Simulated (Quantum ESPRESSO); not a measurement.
## Strain and the band edges of KMgBr3 (invented, perovskite type)

What does a small strain do to the gap and valleys of KMgBr3 (invented, perovskite type)? The cell was relaxed beforehand at this level; its volume lies 0.3 % under that of the starting entry.

Calculated with Quantum ESPRESSO 7.5; DFT PBE, scalar-relativistic, plane waves, GBRV ultrasoft pseudopotentials.

**1. Set-up**

It takes space group Pm-3m (No. 221, cubic). Conventional cell: a = 5.354 Å, b = 5.354 Å, c = 5.354 Å, α = 90.00°, β = 90.00°, γ = 90.00°. Nearest to K lie 12 Br at 3.79 Å. Mg has 6 Br at 2.68 Å nearest. Nearest to Br lie 2 Mg at 2.68 Å and 4 K at 3.79 Å. Farther neighbours and most contacts between anions are not listed.

Coordinates:

```cif
data_structure
_symmetry_space_group_name_H-M 'Pm-3m'
_symmetry_Int_Tables_number 221
_cell_length_a 5.3543
_cell_length_b 5.3543
_cell_length_c 5.3543
_cell_angle_alpha 90.000
_cell_angle_beta 90.000
_cell_angle_gamma 90.000
_cell_volume 153.50
loop_
_atom_site_label
_atom_site_type_symbol
_atom_site_symmetry_multiplicity
_atom_site_Wyckoff_symbol
_atom_site_fract_x
_atom_site_fract_y
_atom_site_fract_z
_atom_site_occupancy
K1 K 1 a 0.00000 0.00000 0.00000 1
Mg1 Mg 1 b 0.50000 0.50000 0.50000 1
Br1 Br 3 c 0.50000 0.50000 0.00000 1
```

**2. Ground state**

The self-consistent density of the unstrained cell, on which its band runs build.

scf.in

```
&CONTROL
  calculation = 'scf'
  prefix      = 'x'
  outdir      = './tmp'
  pseudo_dir  = './pseudo'
  tprnfor     = .true.
  tstress     = .true.
/
&SYSTEM
  ibrav       = 0
  nat         = 5
  ntyp        = 3
  ecutwfc     = 45.0
  ecutrho     = 270.0
  occupations = 'fixed'
  nbnd        = 22
/
&ELECTRONS
  conv_thr         = 1.0d-12
  mixing_beta      = 0.7
  electron_maxstep = 100
/
ATOMIC_SPECIES
 K      39.0983  K.upf
 Mg     24.3050  Mg.upf
 Br     79.9040  Br.upf
CELL_PARAMETERS angstrom
     5.354254915    0.000000000    0.000000000
     0.000000000    5.354254915    0.000000000
     0.000000000    0.000000000    5.354254915
ATOMIC_POSITIONS crystal
 K      0.000000000   0.000000000   0.000000000
 Mg     0.500000000   0.500000000   0.500000000
 Br     0.500000000   0.500000000   0.000000000
 Br     0.500000000   0.000000000   0.500000000
 Br     0.000000000   0.500000000   0.500000000
K_POINTS automatic
 4 4 4 0 0 0
```

Command:

```console
$ OMP_NUM_THREADS=1 mpirun -n 4 pw.x -nk 4 -in scf.in > scf.out
```

The program printed:

```text
Program PWSCF v.7.5

     This program is part of the open-source Quantum ESPRESSO suite
     for quantum simulation of materials; please cite
         "P. Giannozzi et al., J. Phys.:Condens. Matter 21 395502 (2009);
         "P. Giannozzi et al., J. Phys.:Condens. Matter 29 465901 (2017);
         "P. Giannozzi et al., J. Chem. Phys. 152 154105 (2020);
     in publications or presentations arising from this work. More details at

     Message from routine setup:
[...]
Total force =     0.000000     Total SCF correction =     0.000000

     Computing stress (Cartesian axis) and pressure

          total   stress  (Ry/bohr**3)                   (kbar)     P=       -0.02
[...]
0.00000000  -0.00000012   0.00000000            0.00       -0.02        0.00
   0.00000000   0.00000000  -0.00000012            0.00        0.00       -0.02

     Writing all to output data dir ./tmp/x.save/ :
     XML data file, charge density, pseudopotentials, collected wavefunctions

   JOB DONE.
[key lines of the parts left out:]
!    total energy              =    -323.42696950 Ry
convergence has been achieved in  10 iterations
```

The job ended after 25 s (4 MPI ranks of Intel Xeon Platinum 8488C (Sapphire Rapids), shared host; peak memory 0.16 GiB; 98 s of CPU time).

A gap read on the k-mesh alone can miss the band edges.

This step gave:

```yaml
free_energy: -4400.4481 eV
energy_per_atom: -880.0896 eV
volume_per_atom: 30.70 Å³
pressure: -0.002 GPa
gap_on_the_ground_state_mesh: 2.665 eV
```

At this level the gap is 2.66 eV on the k-mesh of the self-consistent run, which can miss the band edges.

**3. Effective masses**

Central differences along 13 directions give the curvature at each extremum. Two step lengths are used, which the caption names.

bands.in

```
&CONTROL
  verbosity = 'high'
  calculation = 'bands'
  prefix      = 'x'
  outdir      = './tmp'
  pseudo_dir  = './pseudo'
/
&SYSTEM
  nbnd = 31
  ibrav       = 0
  nat         = 5
  ntyp        = 3
  ecutwfc     = 45.0
  ecutrho     = 270.0
  occupations = 'fixed'
/
&ELECTRONS
  diago_full_acc = .true.
  diago_thr_init = 1.0d-9
  conv_thr         = 1.0d-12
  mixing_beta      = 0.7
  electron_maxstep = 100
/
ATOMIC_SPECIES
 K      39.0983  K.upf
 Mg     24.3050  Mg.upf
 Br     79.9040  Br.upf
CELL_PARAMETERS angstrom
     5.354254915    0.000000000    0.000000000
     0.000000000    5.354254915    0.000000000
     0.000000000    0.000000000    5.354254915
ATOMIC_POSITIONS crystal
 K      0.000000000   0.000000000   0.000000000
 Mg     0.500000000   0.500000000   0.500000000
 Br     0.500000000   0.500000000   0.000000000
 Br     0.500000000   0.000000000   0.500000000
 Br     0.000000000   0.500000000   0.500000000
K_POINTS crystal
 159
   0.000000000  0.000000000  0.000000000 1
   0.006817249  0.000000000  0.000000000 1
   0.000000000  0.006817249  0.000000000 1
   0.000000000  0.000000000  0.006817249 1
   0.004820523  0.004820523  0.000000000 1
   0.004820523 -0.004820523  0.000000000 1
   0.004820523  0.000000000  0.004820523 1
   0.004820523  0.000000000 -0.004820523 1
      [... 151 more points cut here ...]
```

Command:

```console
$ OMP_NUM_THREADS=1 mpirun -n 4 pw.x -nk 4 -in bands.in > bands.out
```

The program printed:

```text
[banner, memory and clock lines left out]
Program PWSCF v.7.5

     Atomic positions and unit cell read from directory:
     ./tmp/x.save/

     Message from routine setup:
     using ibrav=0 with symmetry is DISCOURAGED, use correct ibrav instead

     G-vector sticks info

     bravais-lattice index     =            0
     lattice parameter (alat)  =      10.1181  a.u.
     unit-cell volume          =    1035.8425 (a.u.)^3
     number of atoms/cell      =            5
     number of atomic types    =            3
     number of electrons       =        40.00
[...]
8.9399   8.9402   8.9402  11.8221  11.8230  11.8230  13.6250

          k = 0.0000 0.0000 0.0068 (  5257 PWs)   bands (ev):

[...]
8.9399   8.9402   8.9402  11.8221  11.8230  11.8230  13.6245

     [... levels at further points cut ...]
          k = 0.0148-0.0148-0.0148 (  5287 PWs)   bands (ev):

[...]
-9.9304  -9.9304  -9.9304  -0.6222  -0.6156  -0.6156   1.5896   1.5896
     1.5941   1.8759   1.8861   1.8861   5.0368   6.6759   8.5501   8.5501
     8.9447   8.9461   8.9461  11.8156  11.8253  11.8253  13.6054

     XML data file, pseudopotentials, collected wavefunctions
```

Elapsed: 3 min, on 4 MPI ranks; peak memory 0.13 GiB; 12 min of CPU time.

Numbers from this step:

```yaml
gap: 2.665 eV
least_direct_gap_at_the_extrema: 3.137 eV
```

Principal masses from central differences at 0.008 and 0.03 1/Å; none where several bands meet, where no mass tensor could be fitted or where the gap at the point is too small for a parabola; 0.04 and 0.08 1/Å away from Γ, extrapolated to zero step, since the plane-wave count jumps with k. Band extrema:

```csv
band,point,k1,k2,k3,valleys in the zone,degeneracy,E - E_VBM (eV),direct gap there (eV),m1 (m_e),m2 (m_e),m3 (m_e),DOS mass of one valley (m_e),conductivity mass (m_e),non-parabolicity (1/eV)
conduction,Γ,0,0,0,1,1,2.665,3.137,0.27,0.27,0.27,0.27,0.27,-
valence,R,-0.5,-0.5,-0.5,1,3,0,5.343,-,-,-,-,-,-
valence,Γ,0,0,0,1,3,-0.4725,3.137,-,-,-,-,-,-
```

The refined gap is 2.665 eV, within a few meV of the value on the ground-state mesh. The valence top is threefold here, which spin–orbit coupling would split.

**4. Ground state of the strained cell: uniform, +1 %**

Uniform scaling of the cell gives the volume potentials and the stiffness against it.

The cell differs from the one that the last finished run ended in (a 5.354 → 5.408 Å, b 5.354 → 5.408 Å, c 5.354 → 5.408 Å).

Changes to scf.in since step 2:

```diff
@@ -18,3 +18,3 @@
 &ELECTRONS
-  conv_thr         = 1.0d-12
+  conv_thr         = 1.0d-10
   mixing_beta      = 0.7
@@ -27,5 +27,5 @@
 CELL_PARAMETERS angstrom
-     5.354254915    0.000000000    0.000000000
-     0.000000000    5.354254915    0.000000000
-     0.000000000    0.000000000    5.354254915
+     5.407797464    0.000000000    0.000000000
+     0.000000000    5.407797464    0.000000000
+     0.000000000    0.000000000    5.407797464
 ATOMIC_POSITIONS crystal
```

Command:

```console
$ OMP_NUM_THREADS=1 mpirun -n 4 pw.x -nk 4 -in scf.in > scf.out
```

The program printed:

```text
[banner, memory and clock lines left out]
Program PWSCF v.7.5

     Message from routine setup:
     using ibrav=0 with symmetry is DISCOURAGED, use correct ibrav instead

     G-vector sticks info

     bravais-lattice index     =            0
     lattice parameter (alat)  =      10.2193  a.u.
     unit-cell volume          =    1067.2296 (a.u.)^3
     number of atoms/cell      =            5
     number of atomic types    =            3
     number of electrons       =        40.00
[...]
atom    5 type  3   force =     0.00000000    0.00000000    0.00000000

     Total force =     0.000000     Total SCF correction =     0.000000

     Computing stress (Cartesian axis) and pressure

          total   stress  (Ry/bohr**3)                   (kbar)     P=       -7.15
[...]
0.00000000  -0.00004860   0.00000000            0.00       -7.15        0.00
   0.00000000   0.00000000  -0.00004860            0.00        0.00       -7.15

     XML data file, charge density, pseudopotentials, collected wavefunctions
[key lines of the parts left out:]
!    total energy              =    -323.42637121 Ry
convergence has been achieved in   8 iterations
```

The job ended after 25 s (4 MPI ranks; peak memory 0.16 GiB; 99 s of CPU time).

The run ends at a pressure of -0.72 GPa.

**5. Strained cell: uniform, +1 %**

The levels at the band extrema in this cell.

bands.in

```
&CONTROL
  verbosity = 'high'
  calculation = 'bands'
  prefix      = 'x'
  outdir      = './tmp'
  pseudo_dir  = './pseudo'
/
&SYSTEM
  nbnd = 29
  ibrav       = 0
  nat         = 5
  ntyp        = 3
  ecutwfc     = 45.0
  ecutrho     = 270.0
  occupations = 'fixed'
/
&ELECTRONS
  diago_full_acc = .true.
  diago_thr_init = 1.0d-9
  conv_thr         = 1.0d-10
  mixing_beta      = 0.7
  electron_maxstep = 100
/
ATOMIC_SPECIES
 K      39.0983  K.upf
 Mg     24.3050  Mg.upf
 Br     79.9040  Br.upf
CELL_PARAMETERS angstrom
     5.407797464    0.000000000    0.000000000
     0.000000000    5.407797464    0.000000000
     0.000000000    0.000000000    5.407797464
ATOMIC_POSITIONS crystal
 K      0.000000000   0.000000000   0.000000000
 Mg     0.500000000   0.500000000   0.500000000
 Br     0.500000000   0.500000000   0.000000000
 Br     0.500000000   0.000000000   0.500000000
 Br     0.000000000   0.500000000   0.500000000
K_POINTS crystal
 2
   0.000000000  0.000000000  0.000000000 1
   0.500000000  0.500000000  0.500000000 1
```

Command:

```console
$ OMP_NUM_THREADS=1 mpirun -n 4 pw.x -nk 4 -in bands.in > bands.out
```

The program printed:

```text
[banner, memory and clock lines left out]
Program PWSCF v.7.5

     Atomic positions and unit cell read from directory:
     ./tmp/x.save/

     Message from routine setup:
     using ibrav=0 with symmetry is DISCOURAGED, use correct ibrav instead

     Message from routine divide_et_impera:
     suboptimal parallelization: some nodes have no k-points

     G-vector sticks info

     bravais-lattice index     =            0
     lattice parameter (alat)  =      10.2193  a.u.
     unit-cell volume          =    1067.2296 (a.u.)^3
     number of atoms/cell      =            5
[...]
-73.0586 -39.8193 -39.8193 -39.8193 -26.7550 -11.5041 -10.8517 -10.8517
   -10.2145 -10.2145 -10.2145  -0.7664  -0.7664  -0.7664   1.3737   1.3737
     1.3737   1.6422   1.6422   1.6422   4.6545   6.3987   8.3222   8.3222
     8.7261   8.7261   8.7261  11.5318  11.5318

          k = 0.5000 0.5000 0.5000 (  5520 PWs)   bands (ev):

   -73.0587 -39.8194 -39.8194 -39.8194 -26.7545 -11.0494 -11.0494 -11.0494
   -10.2218 -10.2218 -10.2218  -2.4164   0.0005   0.0005   0.0005   1.0512
     1.0512   2.1005   2.1005   2.1005   7.4470   7.7084   7.7084   7.7084
    10.2808  10.2808  10.2808  10.9579  10.9579

     XML data file, pseudopotentials, collected wavefunctions
```

Wall time 5.2 s (4 MPI ranks); peak memory 0.14 GiB; 19 s of CPU time.

From the highest filled level of the list; bands 1 to 20 are filled. Levels at the listed points:

```
 k1   k2   k3  band 18 (eV)  band 19 (eV)  band 20 (eV)  band 21 (eV)  band 22 (eV)  band 23 (eV)
  0    0    0       -0.4582       -0.4582       -0.4582         2.554         4.298         6.222
0.5  0.5  0.5             0             0             0         5.347         5.608         5.608
```

**6. Ground state of the strained cell: uniform, -1 %**

The same strain reversed: the difference of the two runs gives the linear term.

The cell differs from the one that the last finished run ended in (a 5.408 → 5.301 Å, b 5.408 → 5.301 Å, c 5.408 → 5.301 Å).

Changes to scf.in since step 4:

```diff
@@ -27,5 +27,5 @@
 CELL_PARAMETERS angstrom
-     5.407797464    0.000000000    0.000000000
-     0.000000000    5.407797464    0.000000000
-     0.000000000    0.000000000    5.407797464
+     5.300712366    0.000000000    0.000000000
+     0.000000000    5.300712366    0.000000000
+     0.000000000    0.000000000    5.300712366
 ATOMIC_POSITIONS crystal
```

Command:

```console
$ OMP_NUM_THREADS=1 mpirun -n 4 pw.x -nk 4 -in scf.in > scf.out
```

The program printed:

```text
[banner, memory and clock lines left out]
Program PWSCF v.7.5

     Message from routine setup:
     using ibrav=0 with symmetry is DISCOURAGED, use correct ibrav instead

     G-vector sticks info

     bravais-lattice index     =            0
     lattice parameter (alat)  =      10.0169  a.u.
     unit-cell volume          =    1005.0770 (a.u.)^3
     number of atoms/cell      =            5
     number of atomic types    =            3
     number of electrons       =        40.00
[...]
atom    5 type  3   force =     0.00000000    0.00000000    0.00000000

     Total force =     0.000000     Total SCF correction =     0.000000

     Computing stress (Cartesian axis) and pressure

          total   stress  (Ry/bohr**3)                   (kbar)     P=        8.22
[...]
0.00000000   0.00005591   0.00000000            0.00        8.22        0.00
   0.00000000   0.00000000   0.00005591            0.00        0.00        8.22

     XML data file, charge density, pseudopotentials, collected wavefunctions
[key lines of the parts left out:]
!    total energy              =    -323.42593856 Ry
convergence has been achieved in   8 iterations
```

The job ended after 19 s (4 MPI ranks; peak memory 0.15 GiB; 75 s of CPU time).

The run ends at a pressure of 0.82 GPa.

**7. Strained cell: uniform, -1 %**

Changes to bands.in since step 5:

```diff
@@ -28,5 +28,5 @@
 CELL_PARAMETERS angstrom
-     5.407797464    0.000000000    0.000000000
-     0.000000000    5.407797464    0.000000000
-     0.000000000    0.000000000    5.407797464
+     5.300712366    0.000000000    0.000000000
+     0.000000000    5.300712366    0.000000000
+     0.000000000    0.000000000    5.300712366
 ATOMIC_POSITIONS crystal
```

Command:

```console
$ OMP_NUM_THREADS=1 mpirun -n 4 pw.x -nk 4 -in bands.in > bands.out
```

The program printed:

```text
[banner, memory and clock lines left out]
Program PWSCF v.7.5

     Atomic positions and unit cell read from directory:
     ./tmp/x.save/

     Message from routine setup:
     using ibrav=0 with symmetry is DISCOURAGED, use correct ibrav instead

     Message from routine divide_et_impera:
     suboptimal parallelization: some nodes have no k-points

     G-vector sticks info

     bravais-lattice index     =            0
     lattice parameter (alat)  =      10.0169  a.u.
     unit-cell volume          =    1005.0770 (a.u.)^3
     number of atoms/cell      =            5
[...]
-72.3781 -39.1420 -39.1420 -39.1420 -26.1722 -11.1822 -10.4180 -10.4180
    -9.6379  -9.6379  -9.6379  -0.4644  -0.4644  -0.4644   1.8216   1.8216
     1.8216   2.1436   2.1436   2.1436   5.4081   6.9516   8.7745   8.7745
     9.1604   9.1604   9.1604  12.1231  12.1231

          k = 0.5000 0.5000 0.5000 (  5040 PWs)   bands (ev):

   -72.3781 -39.1420 -39.1420 -39.1420 -26.1715 -10.6497 -10.6497 -10.6497
    -9.6473  -9.6473  -9.6473  -2.1793   0.3139   0.3139   0.3139   1.5254
     1.5254   2.6306   2.6306   2.6306   7.9675   8.3262   8.3262   8.3262
    10.8754  10.8754  10.8754  11.5477  11.5477

     XML data file, pseudopotentials, collected wavefunctions
```

Elapsed: 5 s, on 4 MPI ranks; peak memory 0.14 GiB; 19 s of CPU time.

From the highest filled level of the list; bands 1 to 20 are filled. Levels at the listed points:

```csv
k1,k2,k3,band 18 (eV),band 19 (eV),band 20 (eV),band 21 (eV),band 22 (eV),band 23 (eV)
0,0,0,-0.487,-0.487,-0.487,2.777,4.321,6.144
0.5,0.5,0.5,0,0,0,5.337,5.696,5.696
```

**8. Ground state of the strained cell: along z, +1 %**

A stretch along z lowers the symmetry: it can split degenerate edges and shift valleys on the z axis against those on x and y.

The cell differs from the one that the last finished run ended in (a 5.301 → 5.354 Å, b 5.301 → 5.354 Å, c 5.301 → 5.408 Å).

Changes to scf.in since step 6:

```diff
@@ -27,5 +27,5 @@
 CELL_PARAMETERS angstrom
-     5.300712366    0.000000000    0.000000000
-     0.000000000    5.300712366    0.000000000
-     0.000000000    0.000000000    5.300712366
+     5.354254915    0.000000000    0.000000000
+     0.000000000    5.354254915    0.000000000
+     0.000000000    0.000000000    5.407797464
 ATOMIC_POSITIONS crystal
```

Command:

```console
$ OMP_NUM_THREADS=1 mpirun -n 4 pw.x -nk 4 -in scf.in > scf.out
```

The program printed:

```text
[banner, memory and clock lines left out]
Program PWSCF v.7.5

     Message from routine setup:
     using ibrav=0 with symmetry is DISCOURAGED, use correct ibrav instead

     G-vector sticks info

     bravais-lattice index     =            0
     lattice parameter (alat)  =      10.1181  a.u.
     unit-cell volume          =    1046.2009 (a.u.)^3
     number of atoms/cell      =            5
     number of atomic types    =            3
     number of electrons       =        40.00
[...]
atom    5 type  3   force =     0.00000000    0.00000000    0.00000000

     Total force =     0.000000     Total SCF correction =     0.000000

     Computing stress (Cartesian axis) and pressure

          total   stress  (Ry/bohr**3)                   (kbar)     P=       -2.46
[...]
0.00000000  -0.00001031   0.00000000            0.00       -1.52        0.00
   0.00000000   0.00000000  -0.00002964            0.00        0.00       -4.36

     XML data file, charge density, pseudopotentials, collected wavefunctions
[key lines of the parts left out:]
!    total energy              =    -323.42687509 Ry
convergence has been achieved in   9 iterations
```

It took 35 s on 4 MPI ranks; peak memory 0.17 GiB.

The run ends at a pressure of -0.25 GPa.

**9. Strained cell: along z, +1 %**

Changes to bands.in since step 7:

```diff
@@ -28,5 +28,5 @@
 CELL_PARAMETERS angstrom
-     5.300712366    0.000000000    0.000000000
-     0.000000000    5.300712366    0.000000000
-     0.000000000    0.000000000    5.300712366
+     5.354254915    0.000000000    0.000000000
+     0.000000000    5.354254915    0.000000000
+     0.000000000    0.000000000    5.407797464
 ATOMIC_POSITIONS crystal
```

Command:

```console
$ OMP_NUM_THREADS=1 mpirun -n 4 pw.x -nk 4 -in bands.in > bands.out
```

The program printed:

```text
[banner, memory and clock lines left out]
Program PWSCF v.7.5

     Atomic positions and unit cell read from directory:
     ./tmp/x.save/

     Message from routine setup:
     using ibrav=0 with symmetry is DISCOURAGED, use correct ibrav instead

     Message from routine divide_et_impera:
     suboptimal parallelization: some nodes have no k-points

     G-vector sticks info

     bravais-lattice index     =            0
     lattice parameter (alat)  =      10.1181  a.u.
     unit-cell volume          =    1046.2009 (a.u.)^3
     number of atoms/cell      =            5
[...]
-72.8353 -39.5976 -39.5967 -39.5967 -26.5644 -11.4001 -10.7186 -10.7033
   -10.0265 -10.0255 -10.0255  -0.6767  -0.6767  -0.6541   1.5112   1.5228
     1.5228   1.8014   1.8014   1.8110   4.9004   6.5770   8.4575   8.4825
     8.8556   8.8556   8.8935  11.6872  11.7441

          k = 0.5000 0.5000 0.4950 (  5384 PWs)   bands (ev):

   -72.8353 -39.5976 -39.5967 -39.5967 -26.5638 -10.9330 -10.9330 -10.8934
   -10.0338 -10.0338 -10.0336  -2.3406   0.0792   0.1133   0.1133   1.2003
     1.2092   2.2644   2.2644   2.2865   7.6170   7.8596   7.9343   7.9343
    10.4684  10.4773  10.4773  11.1247  11.1770

     XML data file, pseudopotentials, collected wavefunctions
```

Elapsed: 5.4 s, on 4 MPI ranks; peak memory 0.14 GiB; 20 s of CPU time.

From the highest filled level of the list; bands 1 to 20 are filled. Levels at the listed points:

```
 k1   k2   k3  band 18 (eV)  band 19 (eV)  band 20 (eV)  band 21 (eV)  band 22 (eV)  band 23 (eV)
  0    0    0       -0.4852       -0.4852       -0.4756         2.614          4.29         6.171
0.5  0.5  0.5       -0.0221       -0.0221             0          5.33         5.573         5.648
```

(Continued in part 2 of 2.)

[Launcher and loader lines and one remark on files are left out of these logs.]

[Logs are printed without paths, hosts, clocks, repeated set-up lines and the standing remarks that a program may print on its own settings, such as how far it seeks lower states.]

[Hosts, paths, dates, database ids (printed as entryN), source tags and the programs' standing remarks are cut or masked in the printed files.]
